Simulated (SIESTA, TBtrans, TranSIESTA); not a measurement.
# Transport through 1 layer of Au in Al(111), on the host's in-plane sites, first of a series, part 4 of 4

Aim: the trend of the conductance over a series that starts from 1 layer of Au in Al(111), on the host's in-plane sites. The current runs along the third cell vector; the first and last atoms are layers of the leads.

SIESTA 5.4.2, TranSIESTA 5.4.2 and TBtrans 5.4.2; LDA, numerical atomic orbitals (DZP), PseudoDojo norm-conserving files converted to PSML; Green functions with half-infinite leads (the session's first sound run).

So far, conductance (G₀): step 4 (transmission at zero bias, 15 atoms, case layers 1) 0.851; step 6 (2 layers of Au in Al(111), on the host's in-plane sites, case …) 0.745; step 8 (3 layers of Au in Al(111), on the host's in-plane sites, case …) 0.695; step 10 (18 atoms, case layers 4) 0.663; step 12 (18 atoms, case layers 5) 0.680.

### 13. Self-consistent junction, 0 V, 18 atoms, case layers 6

This step: LDA, numerical atomic orbitals (DZP), PseudoDojo norm-conserving files converted to PSML; open system by non-equilibrium Green functions (TranSIESTA 5.4.2).

System of this step: 6 layers of Au in Al(111), on the host's in-plane sites. The cell holds 18 atoms: 12 Al and 6 Au. Its edges and angles: a = 2.857 Å, b = 2.857 Å, c = 43.380 Å, α = 90.0°, β = 90.0°, γ = 60.0°. Regions: left electrode layer, 3 atoms (3 Al); scattering region, 12 atoms (6 Al and 6 Au); right electrode layer, 3 atoms (3 Al). The structure's axis is c.

Changed here: layers 6.

Contents of DEV.fdf:

```
SystemLabel DEV
NumberOfAtoms 18
NumberOfSpecies 2
%block ChemicalSpeciesLabel
  1 13 Al
  2 79 Au
%endblock ChemicalSpeciesLabel
LatticeConstant 1.0 Ang
%block LatticeVectors
  2.856711 0.000000 0.000000
  1.428356 2.473985 0.000000
  0.000000 0.000000 43.379850
%endblock LatticeVectors
AtomicCoordinatesFormat Ang
%block AtomicCoordinatesAndAtomicSpecies
  0.000000 0.000000 1.166248 1
  1.428356 0.824662 3.498743 1
  2.856711 1.649323 5.831238 1
  0.000000 0.000000 8.163733 1
  1.428356 0.824662 10.496228 1
  2.856711 1.649323 12.828723 1
  0.000000 0.000000 15.277463 2
  1.428356 0.824662 17.842448 2
  2.856711 1.649323 20.407433 2
  0.000000 0.000000 22.972418 2
  1.428356 0.824662 25.537402 2
  2.856711 1.649323 28.102387 2
  0.000000 0.000000 30.551127 1
  1.428356 0.824662 32.883622 1
  2.856711 1.649323 35.216117 1
  0.000000 0.000000 37.548613 1
  1.428356 0.824662 39.881108 1
  2.856711 1.649323 42.213603 1
%endblock AtomicCoordinatesAndAtomicSpecies
XC.Functional LDA
XC.Authors PW92
PAO.BasisSize DZP
PAO.EnergyShift 0.01 Ry
PAO.SplitNorm 0.15
Mesh.Cutoff 300 Ry
ElectronicTemperature 300 K
Spin non-polarized
MaxSCFIterations 200
SCF.MustConverge true
SCF.DM.Tolerance 0.002
SCF.H.Tolerance 0.03 eV
TS.SCF.DM.Tolerance 0.0001
TS.SCF.H.Tolerance 2.205e-04 Ry
SCF.Mixer.Method Pulay
SCF.Mixer.Weight 0.05
SCF.Mixer.History 10
WriteMullikenPop 1
%block kgrid.MonkhorstPack
  10 0 0 0.0
  0 10 0 0.0
  0 0 2 0.0
%endblock kgrid.MonkhorstPack
%block TS.Elecs
  Left
  Right
%endblock TS.Elecs
%block TS.Elec.Left
  HS ELEC.TSHS
  DM-init bulk
  chemical-potential Left
  semi-inf-direction -A3
  electrode-position 1
  bulk true
  Eta 0.0001 eV
  Out-of-core true
  tbt.Out-of-core false
%endblock TS.Elec.Left
%block TS.Elec.Right
  HS ELEC.TSHS
  DM-init bulk
  chemical-potential Right
  semi-inf-direction +A3
  electrode-position end -1
  bulk true
  Eta 0.0001 eV
  Out-of-core true
  tbt.Out-of-core false
%endblock TS.Elec.Right
%block TS.ChemPots
  Left
  Right
%endblock TS.ChemPots
%block TS.ChemPot.Left
  mu V/2
  contour.eq
    begin
      C-Left
      T-Left
    end
%endblock TS.ChemPot.Left
%block TS.Contour.C-Left
  part circle
  from -130.0 eV + V/2 to -10 kT + V/2
  points 40
  method g-legendre
%endblock TS.Contour.C-Left
%block TS.Contour.T-Left
  part tail
  from prev to inf
  points 10
  method g-fermi
%endblock TS.Contour.T-Left
%block TS.ChemPot.Right
  mu -V/2
  contour.eq
    begin
      C-Right
      T-Right
    end
%endblock TS.ChemPot.Right
%block TS.Contour.C-Right
  part circle
  from -130.0 eV - V/2 to -10 kT - V/2
  points 40
  method g-legendre
%endblock TS.Contour.C-Right
%block TS.Contour.T-Right
  part tail
  from prev to inf
  points 10
  method g-fermi
%endblock TS.Contour.T-Right
TS.Elecs.Neglect.Principal true
TS.Contours.Eq.Pole 2.5 eV
%block TS.Contours.nEq
  neq
%endblock TS.Contours.nEq
%block TS.Contour.nEq.neq
  part line
  from -|V|/2 - 5 kT to |V|/2 + 5 kT
  delta 0.02 eV
  method mid-rule
%endblock TS.Contour.nEq.neq
Diag.ParallelOverK true
SaveElectrostaticPotential true
DM.UseSaveDM true
SolutionMethod transiesta
TS.Voltage 0 eV
TS.SCF.dQ.Converge false
TS.Contours.nEq.Eta 0.005 eV
```

On the command line:

```bash
OMP_NUM_THREADS=1 mpirun -n 4 siesta DEV.fdf > s5.scf0.out
```

Log:

```text
[...]
initatomlists: Number of atoms, orbitals, and projectors:     18   270   366
siesta: k-grid: Number of k-points = 116
ts: Voltage                                         =    0.0000 Volts
Attempting to read DM, EDM from TSDE file... Failed...
Attempting to read DM from file... Failed...
InitMesh: MESH = 30 x 30 x 480 = 432000
[...]
iscf     Eharris(eV)        E_KS(eV)     FreeEng(eV)     dDmax    Ef(eV) dHmax(eV)
[...]
ts-scf:   18   -25054.356528   -25054.357322   -25054.357322  0.000033 -5.012550  0.009457
[...]
ts-scf:   20   -25054.352908   -25054.354466   -25054.354466  0.000054 -5.012550  0.006809
ts-q:   131.079     8.038     0.941     8.038     0.941 -0.145E-03
ts-scf:   21   -25054.357177   -25054.355752   -25054.355752  0.000016 -5.012550  0.002365
[...]
SCF Convergence by DM+H criterion
max |DM_out - DM_in|         :     0.0000163954
max |H_out - H_in|      (eV) :     0.0023650635
     Q(TS) - Q(dev)          :    -0.0001453753
SCF cycle converged after 21 iterations
Total charge                  [Q]  :    149.99985
Excess charge                [dQ]  : -1.45375E-04
siesta:         Total =  -24853.855562
siesta:         Fermi =      -5.012550
Job completed
```

Wall time 5.1 min (4 MPI ranks of Arm Neoverse V2, shared host); peak memory 1.2 GiB.

The open region is not held to a fixed charge; it ends 1.5e-4 electron under neutrality, which is small.

### 14. Transmission at zero bias, 18 atoms, case layers 6

This step: LDA, numerical atomic orbitals (DZP), PseudoDojo norm-conserving files converted to PSML; open system by non-equilibrium Green functions (TBtrans 5.4.2).

Contents of TBT.fdf:

```
TS.Voltage 0 eV
%block TBT.k
  18 0 0 0.0
  0 18 0 0.0
  0 0 1 0.0
%endblock TBT.k
%block TBT.Contour.line
  from -1.02 eV to 1.02 eV
  delta 0.04 eV
  method mid-rule
%endblock TBT.Contour.line
TBT.T.Bulk true
TBT.DOS.Gf true
TBT.T.Eig 0
TBT.Elecs.Eta 0.0001 eV
%include DEV.fdf
```

On the command line:

```bash
OMP_NUM_THREADS=1 mpirun -n 4 tbtrans TBT.fdf > s5.tbt0.out
```

Log:

```text
[set-up: chosen lines alone; mixer, timer, moment and ruler lines and repeats of a warning are left out throughout]
                           *  WELCOME TO TBtrans  *
reinit: Reading from file TBT.fdf
reinit: System Label: DEV
tbt: Number of transport k-points = 164
tbt: Electronic temperature (reference)             =  300.0000 K
tbt: No applied bias
tbt:           >> Electrodes <<
tbt: >> Left
tbt:   Chemical shift                               =    0.000000 eV
tbt:   Electronic temperature                       =  300.000000 K
[...]
Overlap          :  S(37,6368)|@R=2 =   0.00
 Right principal cell is extending out with 384 elements:
    Atom 1 connects with atom 3
    Orbital 11 connects with orbital 37
    Hamiltonian value: |H(11,9826)|@R=-2 =  0.647E-07 eV
    Overlap          :  S(11,9826)|@R=-2 =   0.00
Region (12): [A]-device
  [ 4 -- 15 ]
  [ 1 -- 3 ]
  [ 4 -- 6 ]
  [ 16 -- 18 ]
  [ 13 -- 15 ]
Region (5): [TRI] device region
tbt: [memory] sum of electrode and sparse: 10.046 MB
tbt: Estimated file size of DEV.TBT.nc: 8.721 MB
[...]
Currents (ensure entire Fermi function window):
Left -> Right, V [V] / I [A]:  0.00000     V /  0.00000     A
Left -> Right, V [V] / P [W]:  0.00000     V /  0.00000     W
```

Run time: 25 s. Hardware: 4 MPI ranks; peak memory 0.22 GiB.

One spin. Table of transmission by energy, zero at the Fermi level:

| energy (eV) | transmission |
| --- | --- |
| -1.000 | 0.551 |
| -0.920 | 0.601 |
| -0.880 | 0.606 |
| -0.800 | 0.586 |
| -0.720 | 0.585 |
| -0.680 | 0.600 |
| -0.640 | 0.597 |
| -0.600 | 0.592 |
| -0.520 | 0.565 |
| -0.440 | 0.565 |
| -0.360 | 0.591 |
| -0.320 | 0.599 |
| -0.240 | 0.636 |
| -0.160 | 0.625 |
| -0.120 | 0.633 |
| -0.040 | 0.648 |
| 0.000 | 0.667 |
| 0.040 | 0.673 |
| 0.120 | 0.710 |
| 0.160 | 0.712 |
| 0.240 | 0.716 |
| 0.320 | 0.748 |
| 0.360 | 0.726 |
| 0.440 | 0.712 |
| 0.520 | 0.712 |
| 0.560 | 0.735 |
| 0.600 | 0.720 |
| 0.640 | 0.707 |
| 0.720 | 0.709 |
| 0.800 | 0.730 |
| 0.880 | 0.739 |
| 0.920 | 0.736 |
| 1.000 | 0.724 |

The conductance is 0.666 G0, 22 % under that of the case layers 1. Per area that is a resistance of 0.00137 Ω µm², or 0.690 fΩ m² once the contact resistance of the lead's 1.343 channels (thermal mean) is taken off.

### 15. Comparing the runs

Results by setting:

| case | conductance (G₀) |
| --- | --- |
| layers 1 | 0.8506 |
| layers 2 | 0.7448 |
| layers 3 | 0.6952 |
| layers 4 | 0.6626 |
| layers 5 | 0.6804 |
| layers 6 | 0.6661 |

The runs together. Transmission against energy, zero at the Fermi level:

| energy (eV) | layers 1 | layers 2 | layers 3 | layers 4 | layers 5 | layers 6 |
| --- | --- | --- | --- | --- | --- | --- |
| -1.000 | 0.891 | 0.671 | 0.604 | 0.565 | 0.546 | 0.551 |
| -0.920 | 0.902 | 0.672 | 0.627 | 0.581 | 0.589 | 0.601 |
| -0.800 | 0.921 | 0.681 | 0.632 | 0.613 | 0.616 | 0.586 |
| -0.680 | 0.910 | 0.675 | 0.604 | 0.633 | 0.570 | 0.600 |
| -0.600 | 0.909 | 0.659 | 0.600 | 0.611 | 0.561 | 0.592 |
| -0.520 | 0.913 | 0.677 | 0.631 | 0.596 | 0.602 | 0.565 |
| -0.400 | 0.873 | 0.714 | 0.640 | 0.618 | 0.619 | 0.575 |
| -0.320 | 0.872 | 0.733 | 0.644 | 0.638 | 0.615 | 0.599 |
| -0.280 | 0.861 | 0.751 | 0.648 | 0.651 | 0.617 | 0.613 |
| -0.200 | 0.834 | 0.763 | 0.655 | 0.664 | 0.634 | 0.629 |
| -0.120 | 0.852 | 0.738 | 0.695 | 0.668 | 0.655 | 0.633 |
| -0.080 | 0.874 | 0.747 | 0.694 | 0.663 | 0.663 | 0.640 |
| 0.000 | 0.852 | 0.742 | 0.707 | 0.662 | 0.673 | 0.667 |
| 0.120 | 0.855 | 0.745 | 0.692 | 0.693 | 0.708 | 0.710 |
| 0.200 | 0.889 | 0.764 | 0.700 | 0.720 | 0.708 | 0.706 |
| 0.280 | 0.887 | 0.770 | 0.726 | 0.719 | 0.716 | 0.727 |
| 0.400 | 0.905 | 0.806 | 0.739 | 0.724 | 0.745 | 0.731 |
| 0.520 | 0.917 | 0.787 | 0.734 | 0.718 | 0.708 | 0.712 |
| 0.600 | 0.957 | 0.801 | 0.765 | 0.711 | 0.715 | 0.720 |
| 0.680 | 0.926 | 0.838 | 0.768 | 0.714 | 0.739 | 0.704 |
| 0.800 | 0.929 | 0.843 | 0.812 | 0.757 | 0.737 | 0.730 |
| 0.920 | 0.917 | 0.846 | 0.800 | 0.761 | 0.729 | 0.736 |
| 1.000 | 0.913 | 0.845 | 0.767 | 0.732 | 0.714 | 0.724 |

### 16. The series

This step: conductance over a series of junctions (SIESTA post-processed).

The members are gathered to read the trend.

The conductance by layers:

| layers | conductance (G0 = 2e²/h, a cell) |
| --- | --- |
| 1.00 | 0.851 |
| 2.00 | 0.745 |
| 3.00 | 0.695 |
| 4.00 | 0.663 |
| 5.00 | 0.680 |
| 6.00 | 0.666 |

### 17. What came out

| Property | Result |
| --- | --- |
| conductance, layers 1 | 0.851 G₀ |
| conductance, layers 6 | 0.666 G₀ |

**Reading.** The conductance goes from 0.851 to 0.666 G0 as the number of layers goes from 1 to 6, not monotonically: its largest value, 0.851 G0, lies at 1 and its least, 0.663 G0, at 4. In the case layers 1 the junction passes 63 % of what the lead's channels allow. The geometry stands as built, unrelaxed; at zero bias the first case bears forces up to 0.68 eV/Å on atoms away from the electrode layers. The transverse mesh and the energy step were not refined, so the conductance is not shown to be converged. TranSIESTA warns that the electrodes have fewer than the 20 k-points along the current that it recommends. The film keeps the host's in-plane lattice and layer stacking, a strained phase that need not be stable. Spin-orbit coupling is left out. Of the session's 22 records, 8 are not shown: repeated electrode runs and relaxations, cycles of the same form as earlier ones, some side tests of settings, or summaries that rest on unsound runs.

[Logs are printed without paths, hosts, clocks, repeated set-up lines and the standing remarks that a program may print on its own settings, such as how far it seeks lower states.]

[Hosts, paths, dates, database ids (printed as entryN), source tags and the programs' standing remarks are cut or masked in the printed files.]

[The hand estimate by Mott's formula is printed only where it lies within 25 % of the full integral.]
